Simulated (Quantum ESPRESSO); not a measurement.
# Cd2SeS (invented, CuAu-ordered zincblende type): band edges, effective masses and transport, part 4 of 6

Aim: where do the bands of Cd2SeS (invented, CuAu-ordered zincblende type) have their extrema, how heavy are electrons and holes, and what Seebeck coefficient follows?

Quantum ESPRESSO 7.5; DFT PBE, scalar-relativistic, plane waves, GBRV ultrasoft pseudopotentials.

So far, gap on the ground-state mesh (eV): step 2 (a first look on a coarse mesh) 0.798; step 3 (relaxing the structure) 0.684. The relaxed cell has a = 4.284, c = 6.058 Å (conventional setting).

## (5) Band mesh and path

Transport needs the bands over the whole zone. They are solved at fixed density on 14×14×10 points, with empty bands.

File nscf.in:

```
&CONTROL
  verbosity = 'high'
  calculation = 'nscf'
  prefix      = 'x'
  outdir      = './tmp'
  pseudo_dir  = './pseudo'
/
&SYSTEM
  nbnd = 28
  ibrav       = 0
  nat         = 4
  ntyp        = 3
  ecutwfc     = 40.0
  ecutrho     = 240.0
  occupations = 'fixed'
/
&ELECTRONS
  diago_full_acc = .true.
  diago_thr_init = 1.0d-9
  conv_thr         = 1.0d-12
  mixing_beta      = 0.7
  electron_maxstep = 100
/
ATOMIC_SPECIES
 S      32.0600  S.upf
 Se     78.9710  Se.upf
 Cd    112.4140  Cd.upf
CELL_PARAMETERS angstrom
     4.284436244    0.000000000    0.000000000
     0.000000000    4.284436244    0.000000000
     0.000000000    0.000000000    6.058350992
ATOMIC_POSITIONS crystal
 S      0.000000000   0.000000000   0.000000000
 Se     0.500000000   0.500000000   0.500000000
 Cd     0.000000000   0.500000000   0.238029078
 Cd     0.500000000   0.000000000   0.761970922
K_POINTS automatic
 14 14 10 0 0 0
```

On the command line:

```console
> OMP_NUM_THREADS=1 mpirun -n 4 pw.x -nk 4 -in nscf.in > nscf.out
```

Output:

```text
[banner, memory and clock lines left out]
Program PWSCF v.7.5

     Atomic positions and unit cell read from directory:
     ./tmp/x.save/

     Message from routine setup:
     using ibrav=0 with symmetry is DISCOURAGED, use correct ibrav instead

     G-vector sticks info

     bravais-lattice index     =            0
     lattice parameter (alat)  =       8.0964  a.u.
     unit-cell volume          =     750.4788 (a.u.)^3
     number of atoms/cell      =            4
     number of atomic types    =            3
     number of electrons       =        36.00
     number of Kohn-Sham states=           28
     kinetic-energy cutoff     =      40.0000  Ry
     charge density cutoff     =     240.0000  Ry
     Exchange-correlation= SLA  PW   PBE  PBE
                           (   1   4   3   4   0   0   0)

     celldm(1)=   8.096411  celldm(2)=   0.000000  celldm(3)=   0.000000
     celldm(4)=   0.000000  celldm(5)=   0.000000  celldm(6)=   0.000000

     crystal axes: (cart. coord. in units of alat)
               a(1) = (   1.000000   0.000000   0.000000 )
               a(2) = (   0.000000   1.000000   0.000000 )
               a(3) = (   0.000000   0.000000   1.414037 )

     reciprocal axes: (cart. coord. in units 2 pi/alat)
               b(1) = (  1.000000  0.000000  0.000000 )
               b(2) = (  0.000000  1.000000  0.000000 )
               b(3) = (  0.000000  0.000000  0.707195 )

     PseudoPot. # 1 for S  read from file:
     ./pseudo/S.upf
     Pseudo is Ultrasoft + core correction, Zval =  6.0
     Using radial grid of  907 points,  6 beta functions with:
                l(1) =   0
                l(2) =   0
                l(3) =   1
                l(4) =   1
                l(5) =   2
                l(6) =   2
     Q(r) pseudized with  8 coefficients,  rinner =    1.300   1.300   1.300
                                                       1.300   1.300

     PseudoPot. # 2 for Se read from file:
     ./pseudo/Se.upf
     Pseudo is Ultrasoft + core correction, Zval =  6.0
     Using radial grid of  877 points,  6 beta functions with:
                l(1) =   0
                l(2) =   0
                l(3) =   1
                l(4) =   1
                l(5) =   2
                l(6) =   2
     Q(r) pseudized with  8 coefficients,  rinner =    1.300   1.300   1.300
                                                       1.300   1.300

     PseudoPot. # 3 for Cd read from file:
     ./pseudo/Cd.upf
     Pseudo is Ultrasoft + core correction, Zval = 12.0
     Using radial grid of  889 points,  6 beta functions with:
                l(1) =   0
                l(2) =   0
                l(3) =   1
                l(4) =   1
                l(5) =   2
                l(6) =   2
     Q(r) pseudized with  6 coefficients,  rinner =    1.000   1.000   1.000
                                                       1.000   1.000

     atomic species   valence    mass     pseudopotential
     S                 6.00    32.06000     S ( 1.00)
     Se                6.00    78.97100     Se( 1.00)
     Cd               12.00   112.41400     Cd( 1.00)

      8 Sym. Ops. (no inversion) found

   Cartesian axes

     site n.     atom                  positions (alat units)
         1        S      tau(   1) = (   0.0000000   0.0000000   0.0000000  )
         2        Se     tau(   2) = (   0.5000000   0.5000000   0.7070185  )
         3        Cd     tau(   3) = (   0.0000000   0.5000000   0.3365819  )
         4        Cd     tau(   4) = (   0.5000000   0.0000000   1.0774550  )

   Crystallographic axes

     site n.     atom                  positions (cryst. coord.)
         1        S      tau(   1) = (  0.0000000  0.0000000  0.0000000  )
         2        Se     tau(   2) = (  0.5000000  0.5000000  0.5000000  )
         3        Cd     tau(   3) = (  0.0000000  0.5000000  0.2380291  )
         4        Cd     tau(   4) = (  0.5000000  0.0000000  0.7619709  )

     number of k points=   216
                       cart. coord. in units 2pi/alat
        k(    1) = (   0.0000000   0.0000000   0.0000000), wk =   0.0010204
        k(    2) = (   0.0000000   0.0000000   0.0707195), wk =   0.0020408
        k(    3) = (   0.0000000   0.0000000   0.1414390), wk =   0.0020408
        k(    4) = (   0.0000000   0.0000000   0.2121585), wk =   0.0020408
        k(    5) = (   0.0000000   0.0000000   0.2828780), wk =   0.0020408
        k(    6) = (   0.0000000   0.0000000  -0.3535976), wk =   0.0010204
        [...]

                       cryst. coord.
        k(    1) = (   0.0000000   0.0000000   0.0000000), wk =   0.0010204
        k(    2) = (   0.0000000   0.0000000   0.1000000), wk =   0.0020408
        k(    3) = (   0.0000000   0.0000000   0.2000000), wk =   0.0020408
        k(    4) = (   0.0000000   0.0000000   0.3000000), wk =   0.0020408
        k(    5) = (   0.0000000   0.0000000   0.4000000), wk =   0.0020408
        k(    6) = (   0.0000000   0.0000000  -0.5000000), wk =   0.0010204
        [...]

     Dense  grid:    47029 G-vectors     FFT dimensions: (  40,  40,  60)

     Smooth grid:    25739 G-vectors     FFT dimensions: (  36,  36,  48)

     Dynamical RAM for                 wfc:       1.37 MB

     Dynamical RAM for     wfc (w. buffer):       1.37 MB

     Dynamical RAM for           str. fact:       2.15 MB

     Dynamical RAM for           local pot:       0.00 MB

     Dynamical RAM for          nlocal pot:       3.52 MB

     Dynamical RAM for                qrad:       3.73 MB

     Dynamical RAM for          rho,v,vnew:       4.35 MB

     Dynamical RAM for           G-vectors:       2.89 MB

     Dynamical RAM for          h,s,v(r/c):       0.14 MB

     Dynamical RAM for          <psi|beta>:       0.03 MB

     Dynamical RAM for                 psi:       2.74 MB

     Dynamical RAM for                hpsi:       2.74 MB

     Dynamical RAM for                spsi:       2.74 MB

     Dynamical RAM for      wfcinit/wfcrot:       2.76 MB

     Dynamical RAM for           addusdens:      34.26 MB

     Check: negative core charge=   -0.000001

     The potential is recalculated from file :
     ./tmp/x.save/charge-density

     negative rho (up, down):  4.399E-02 0.000E+00
     Starting wfcs are   26 randomized atomic wfcs +    2 random wfcs

     Band Structure Calculation
     Davidson diagonalization with overlap

     Computing kpt #:     1  of    54 on this pool

     Computing kpt #:     2  of    54 on this pool

     Computing kpt #:     3  of    54 on this pool

     Computing kpt #:     4  of    54 on this pool

     Computing kpt #:     5  of    54 on this pool

     Computing kpt #:     6  of    54 on this pool

     Computing kpt #:     7  of    54 on this pool

     Computing kpt #:     8  of    54 on this pool

     Computing kpt #:     9  of    54 on this pool

     Computing kpt #:    10  of    54 on this pool

     Computing kpt #:    11  of    54 on this pool

     Computing kpt #:    12  of    54 on this pool

     Computing kpt #:    13  of    54 on this pool

     Computing kpt #:    14  of    54 on this pool

     Computing kpt #:    15  of    54 on this pool

     Computing kpt #:    16  of    54 on this pool

[...]
Computing kpt #:    47  of    54 on this pool

     Computing kpt #:    48  of    54 on this pool

     Computing kpt #:    49  of    54 on this pool

     Computing kpt #:    50  of    54 on this pool

     Computing kpt #:    51  of    54 on this pool

     Computing kpt #:    52  of    54 on this pool

     Computing kpt #:    53  of    54 on this pool

     Computing kpt #:    54  of    54 on this pool

     ethr =  1.00E-09,  avg # of iterations = 40.5

     End of band structure calculation

          k = 0.0000 0.0000 0.0000 (  3227 PWs)   bands (ev):

    -7.3580  -6.8794  -2.7985  -2.7985  -2.7961  -2.6133  -2.5343  -2.5343
    -2.4331  -2.4323  -2.3675  -2.0698   1.0501   3.1116   3.1116   4.8514
     4.8978   4.8978   5.5820   8.2951   8.8284  11.0774  11.0774  11.0833
    13.7883  14.9846  14.9846  15.1386

          k = 0.0000 0.0000 0.0707 (  3227 PWs)   bands (ev):

    -7.3466  -6.8906  -2.7931  -2.7931  -2.7896  -2.6111  -2.5417  -2.5417
    -2.4352  -2.4308  -2.3689  -2.1019   1.1259   3.1451   3.1451   4.5205
     4.8472   4.8472   5.9336   8.3296   8.8384  10.9483  11.1509  11.1509
    13.6542  14.7818  14.7818  15.3386

          k = 0.0000 0.0000 0.1414 (  3191 PWs)   bands (ev):

    -7.3134  -6.9232  -2.7770  -2.7770  -2.7697  -2.6057  -2.5624  -2.5624
    -2.4414  -2.4267  -2.3730  -2.1846   1.3389   3.2424   3.2424   3.9990
     4.7066   4.7066   6.5111   8.4232   8.8625  10.6135  11.3627  11.3627
    13.3413  14.3072  14.3072  14.7623

          k = 0.0000 0.0000 0.2122 (  3191 PWs)   bands (ev):

    -7.2621  -6.9738  -2.7518  -2.7518  -2.7360  -2.6009  -2.5935  -2.5935
    -2.4505  -2.4206  -2.3791  -2.2870   1.6573   3.3919   3.3919   3.4746
     4.5056   4.5056   7.1086   8.5155   8.9122  10.1973  11.6917  11.6917
    13.0278  13.7388  13.7388  13.9935

     [... levels at further points cut ...]
          k =-0.5000-0.5000-0.3536 (  3208 PWs)   bands (ev):

    -6.9103  -6.8512  -2.6394  -2.6157  -2.6157  -2.5721  -2.4621  -2.4621
    -2.4234  -2.4234  -1.9705  -1.9290   1.1205   1.1205   2.7308   2.8252
     2.8252   2.8890   9.8105   9.8105  10.1442  10.2365  11.5197  11.6671
    12.7184  12.7184  15.2532  15.2532

     highest occupied, lowest unoccupied level (ev):     4.8978    5.5820

     XML data file, pseudopotentials, collected wavefunctions
```

Elapsed: 42 s, on 4 MPI ranks of AMD EPYC 9R14 (Zen 4), shared host; peak memory 0.1 GiB.

Numbers from this step:

- gap on the band mesh: 0.6842 eV

(Continued in part 5 of 6.)

[Launcher and loader lines and one remark on files are left out of these logs.]

[Logs are printed without paths, hosts, clocks, repeated set-up lines and the standing remarks that a program may print on its own settings, such as how far it seeks lower states.]

[Hosts, paths, dates, database ids (printed as entryN), source tags and the programs' standing remarks are cut or masked in the printed files.]
